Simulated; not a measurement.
# λ, α²F and ρ(T) of LaMgNi4 (F-43m), part 2 of 3

The plan: relax LaMgNi4 (F-43m), check its phonons, and, if the lattice is stable, compute its Eliashberg function and ρ(T).

DFT PBEsol, scalar-relativistic, plane waves, PAW.

So far. Step 2 (Relaxation): The largest force is now 0.0040 eV/Å and the largest stress component 0.013 GPa. Step 3 (Tight relaxation): The largest force is now 3.2e-4 eV/Å and the largest stress component 0.0045 GPa, small enough for phonons. The relaxed cell has a = 7.027 Å (conventional setting).

### 4. Resistivity: q 2×2×2, k 8×8×8, scattering 12×12×12

Phonons, couplings and the Boltzmann equation in one run.

File input.yaml:

```yaml
crystal:
  lattice:
    - [0.0, 3.5133294927, 3.5133294927]
    - [3.5133294927, 0.0, 3.5133294927]
    - [3.5133294927, 3.5133294927, 0.0]
  atoms:
    - { symbol: La, position: [0.0, 0.0, 0.0] }
    - { symbol: Mg, position: [0.25, 0.25, 0.25] }
    - { symbol: Ni, position: [0.6234177758, 0.6234177758, 0.6234177758] }
    - { symbol: Ni, position: [0.6234177758, 0.6234177758, 0.1297466726] }
    - { symbol: Ni, position: [0.1297466726, 0.6234177758, 0.6234177758] }
    - { symbol: Ni, position: [0.6234177758, 0.1297466726, 0.6234177758] }
kpoints:
  mp_grid: { grid: [8, 8, 8] }
hamiltonian:
  xc: pbesol
scf:
  occupations: { method: methfessel_paxton, width: 0.2 }
output:
  eigenvalues: true
phonons:
  method: dfpt
  qmesh: [2, 2, 2]
  temperatures: { t_max: 1000, t_step: 50 }
  qpath:
    path:
      - [[0.0, 0.0, 0.0], [-0.5, -0.5, 0.0], [-0.375, -0.375, 0.25]]
      - [[-0.375, 0.0, 0.375], [0.0, 0.0, 0.0], [0.0, 0.0, 0.5], [-0.5, -0.25, 0.25], [-0.5, -0.5, 0.0]]
    npoints: 6
  electrical_resistivity:
    mesh: [12, 12, 12]
    temperatures: [20.0, 50.0, 80.0, 100.0, 150.0, 200.0, 273.0, 300.0, 400.0, 500.0, 600.0, 800.0]
  superconductivity: { mesh: [12, 12, 12] }
```

Started as:

```
$ dft run input.yaml --threads 16 --pin off --max-ram 61440MiB --backend cuda --events-out ev --progress --plain --runs-dir out
```

Numbers of over 12 decimals in the logs are rounded to 6 here.

Output:

```text
[...]
Crystal: 6 atoms, lattice volume = 86.733 Å³
Basis set: ecut = 420 eV, 1687 PW (Γ), exchange–correlation on 72×72×72 points (8 copies of the dense FFT grid, shifted against one another)
Bands: 56, of which v1, the nominal top of the filled ones, is band 47 counted from 1 (46 counted from 0)
Symmetry: 24 space group operations
k-points: 29 of 512 (time reversal used)
[...]
SCF iter   1: F=—  HF=-31295.058301 eV  |F-HF|=—  |Δ(HF+E_count)|=         —  Δρ=3.06e-2  dr2=5.72e-1  ethr=1.77e-3  ⟨swp⟩=3.1  Hψ=5860  notcnv=0
[...]
SCF iter   2: F=—  HF=-31295.004626 eV  |F-HF|=—  |Δ(HF+E_count)|=   5.37e-2  S|Δr|=    0.00e0  Δρ=5.76e-3  dr2=2.90e-2  ethr=6.15e-4  ⟨swp⟩=2.0  Hψ=1990  notcnv=0
[...]
SCF iter  12: F=-31295.001218 eV  HF=-31295.001218 eV  |F-HF|=7.28e-12  |Δ(HF+E_count)|=    0.00e0  S|Δr|=    0.00e0  Δρ=3.12e-8  dr2=7.07e-13  ethr=1.00e-12  ⟨swp⟩=6.8  Hψ=7675  notcnv=0
SCF 1 converged in 12 iterations: F = -31295.001218 eV  dr2 = 7.07e-13
[...]
phonons: the bands overlap, so this run is a metal and interpolates without the dipole-dipole term. If the crystal is really an insulator or semiconductor, its LO-TO splitting is missing
[...]
NSCF: frozen V_eff on 29 k-points, pencils in batches of 32, up to order 224
[...]
NSCF: frozen V_eff on 29 k-points
[...]
DFPT response loops at q = (0, 0, 0) (fractional): preconditioner auto → Kerker (q_TF=auto, 2.760 Å⁻¹) (partly filled bands, converged f_vac=0.000); β = 1.00, the filter's whole step (`scf.mixing.beta` (0.50) is not read by the response loops under this deck's `scf.mixing.preconditioner`; to damp them name `kerker` or `kerker_dos`, under which they read `scf.mixing.beta`, and type it under 1.00, their step now; both keys bind the ground state too); Anderson in place of MSR1; while a model of the screening serves, it and β = 1 on shorter waves in the place of filter and β
[...]
SCF 2 converged in 12 iterations: F = -31295.001218 eV  dr2 = 7.06e-13
[...]
SCF converged after 12 iterations
[...]
Hall coefficient in a weak field at 50 K (a third of the trace): 2.048e-10 m³/C (as a tensor it moves by 19.6 % between the two finest meshes); by each state's relaxation time: 2.095e-10 m³/C; by a constant relaxation time: 1.487e-11 m³/C
  mean free path at 80 K (of a tensor a third of its trace): 30.7 nm by what each carries, 26.4 by the Fermi surface alone
[...]
the resistivity times a path that all electrons share, by the Fermi surface of the deck's mesh alone (a third of the trace): 1.240e-15 Ω·m²
  not converged in the mesh (λ; λ_tr; the resistivity at 20 K by 7.73 %; the resistivity at 50 K by 4.52 %; the resistivity at 80 K by 10.49 %; the resistivity at 100 K by 12.79 %; the resistivity at 150 K by 15.15 %; the resistivity at 200 K by 16.16 %; the resistivity at 273 K by 17.05 %; the resistivity at 300 K by 17.15 %; the resistivity at 400 K by 17.13 %; the resistivity at 500 K by 16.88 %; the resistivity a [...]
  vibrations of 8 cells: unjudged by the run; compare a larger repeat
  the changes of the potential over all sites missed a rigid shift's by 0.00 % (the site terms' by 0.00 %)
  at the force constants' own smearing the fine mesh and the k-points of their solves give squared frequencies that differ by 6.5 % of the larger at the most, at (0, 0, -0.5)
--- Superconductivity: potentials and phonons of a 2×2×2 supercell ---
           mesh         λ    ħω_log (meV)  μ* declared at (meV)
       12×12×12    0.2476          16.513               18.647
          6×6×6    0.2847          16.651               18.749
          3×3×3    0.0940          16.747               18.977
  λ by the species' shares of the modes' patterns: La 0.0480, Mg 0.0139, Ni 0.1857
  with the Fermi level up to 34.5 meV (the hardest mode) off, states and modes as they are: density of states 2.2808 to 4.6557 /eV of one spin and cell, λ 0.1857 to 0.3770
  transition temperature on the deck's mesh (K), isotropic and anisotropic, restricted to the Fermi surface (FSR) and over the full bandwidth (FBW), and the last with the density of states resolved in a narrower window:
        μ*   McMillan   Allen–Dynes      iso. FSR      iso. FBW    aniso. FSR    aniso. FBW  narrow window
      0.08      0.038         0.038    none_found    none_found    none_found    none_found     none_found
      0.10      0.009         0.009    none_found    none_found    none_found    none_found     none_found
      0.12      0.001         0.001    none_found    none_found    none_found    none_found     none_found
      0.13      0.000         0.000    none_found    none_found    none_found    none_found     none_found
      0.14      0.000         0.000    none_found    none_found    none_found    none_found     none_found
      0.16      0.000         0.000    none_found    none_found    none_found    none_found     none_found
      0.20      0.000         0.000    none_found    none_found    none_found    none_found     none_found
  none_found: no transition down to 0.1 K
  isotope coefficients −∂ln Tc/∂ln M under μ* = 0.13, the force constants as they are, of the isotropic transitions restricted to the Fermi surface and over the full bandwidth: La - and -, Mg - and -, Ni - and -
  not converged in the mesh (λ): between neighbouring meshes, the two finest first, λ moves by 14.99 % and 66.99 % and the anisotropic transition temperature over the full bandwidth at μ* = 0.13 by nothing (neither mesh has one) and nothing (neither mesh has one); converged means that the two finest part by at most 2.00 % and 5.00 %
  vibrations of 8 cells: unjudged by the run; compare a larger repeat
[...]
```

Run time: 38 s. Hardware: 1 × NVIDIA GB200 with 16 threads of Arm Neoverse V2, shared host; peak memory 3.6 GiB; 5.2 min of CPU time.

This step gave:

| Property | Result |
| --- | --- |
| zero-point energy | 0.1876 eV/cell |
| share of imaginary modes in the plain interpolation between solved wavevectors | 0 |
| highest frequency, solved or plainly interpolated | 278.7 cm⁻¹ |
| Debye temperature (second moment) | 331 K |
| resistivity at 300 K | 29.82 μΩ cm |
| coupling constant λ | 0.2476 |
| density of states at the Fermi level | 3.069 states/eV a spin and cell |
| log mean phonon energy ħω_log | 16.51 meV |
| transport coupling constant λ_tr | 0.2733, 0.2733, 0.2733 (xx, yy, zz) |
| Drude plasma energy | 3.181, 3.181, 3.181 eV (xx, yy, zz) |
| resistivity times mean free path | 12.4, 12.4, 12.4 × 10⁻¹⁶ Ω m² (xx, yy, zz) |
| second-moment phonon energy ħω₂ | 18.65 meV |

The Eliashberg function α²F has structure finer than the step of the table below, so its rows give means over 1 meV, whole bins alone (the curve runs from 0.135 to 34.4 meV). Peaks (meV: height): α²F 13.1: 0.160, 15.8: 0.288, 17.7: 0.202, 18.5: 0.249, 22.0: 0.197, 25.2: 0.189, 28.7: 0.196; α²F tr 12.8: 0.174, 15.8: 0.327, 17.7: 0.241, 18.5: 0.266, 21.5: 0.198, 22.0: 0.213, 25.2: 0.182.

The Eliashberg function α²F by phonon energy; means over each step:

| phonon energy (meV) | α²F | α²F tr |
| --- | --- | --- |
| 1 | 7.5e-7 | 0 |
| 2 | 1.3e-4 | 4.4e-5 |
| 3 | 5.2e-4 | 3.4e-4 |
| 4 | 0.00123 | 0.00112 |
| 5 | 0.00261 | 0.00297 |
| 6 | 0.00525 | 0.00682 |
| 7 | 0.00966 | 0.0131 |
| 8 | 0.0170 | 0.0220 |
| 9 | 0.0441 | 0.0497 |
| 10 | 0.0703 | 0.0714 |
| 11 | 0.00371 | 0.00440 |
| 12 | 0.0346 | 0.0349 |
| 13 | 0.136 | 0.149 |
| 14 | 0.108 | 0.131 |
| 15 | 0.111 | 0.140 |
| 16 | 0.219 | 0.251 |
| 17 | 0.154 | 0.187 |
| 18 | 0.188 | 0.216 |
| 19 | 0.127 | 0.134 |
| 20 | 0.0549 | 0.0634 |
| 21 | 0.0923 | 0.0998 |
| 22 | 0.152 | 0.162 |
| 23 | 0.00788 | 0.00679 |
| 24 | 0.00803 | 0.00716 |
| 25 | 0.161 | 0.148 |
| 26 | 0.0929 | 0.0970 |
| 27 | 0.0507 | 0.0539 |
| 28 | 0.108 | 0.107 |
| 29 | 0.0670 | 0.0518 |
| 30 | 0.0358 | 0.0408 |
| 31 | 0.0400 | 0.0402 |
| 32 | 0.0498 | 0.0445 |
| 33 | 0.0216 | 0.0244 |

Resistivity, by row:

| T (K) | ρ_xx (μΩ cm) | ρ_yy | ρ_zz | ρ by Ziman's lowest order, mean | ρ by relaxation times, mean | within 2 % of the coarser mesh |
| --- | --- | --- | --- | --- | --- | --- |
| 20 | 0.04244 | 0.04244 | 0.04244 | 0.07651 | 0.04496 | no |
| 50 | 1.466 | 1.466 | 1.466 | 1.933 | 1.435 | no |
| 80 | 4.704 | 4.704 | 4.704 | 5.473 | 4.587 | no |
| 100 | 7.176 | 7.176 | 7.176 | 8.095 | 6.996 | no |
| 150 | 13.3 | 13.3 | 13.3 | 14.79 | 12.98 | no |
| 200 | 19.07 | 19.07 | 19.07 | 21.46 | 18.63 | no |
| 273 | 26.99 | 26.99 | 26.99 | 31.03 | 26.41 | no |
| 300 | 29.82 | 29.82 | 29.82 | 34.52 | 29.19 | no |
| 400 | 40.04 | 40.04 | 40.04 | 47.32 | 39.24 | no |
| 500 | 50.07 | 50.07 | 50.07 | 60.06 | 49.1 | no |
| 600 | 60.1 | 60.1 | 60.1 | 72.91 | 58.95 | no |
| 800 | 80.3 | 80.3 | 80.3 | 99.17 | 78.73 | no |

By its own test the run is not converged in the mesh. λ = 0.248 and 29.8 μΩ cm at 300 K. The run's own test puts 17 % between its two finest meshes on the component of the resistivity at 300 K that moves most, so it is not converged. By the run's own test λ moves by 15 % between its two finest scattering meshes.

(Continued in part 3 of 3.)

[Logs are printed without paths, hosts, clocks, repeated set-up lines and the standing remarks that a program may print on its own settings, such as how far it seeks lower states.]

[Hosts, paths, dates, database ids (printed as entryN), source tags and the programs' standing remarks are cut or masked in the printed files.]
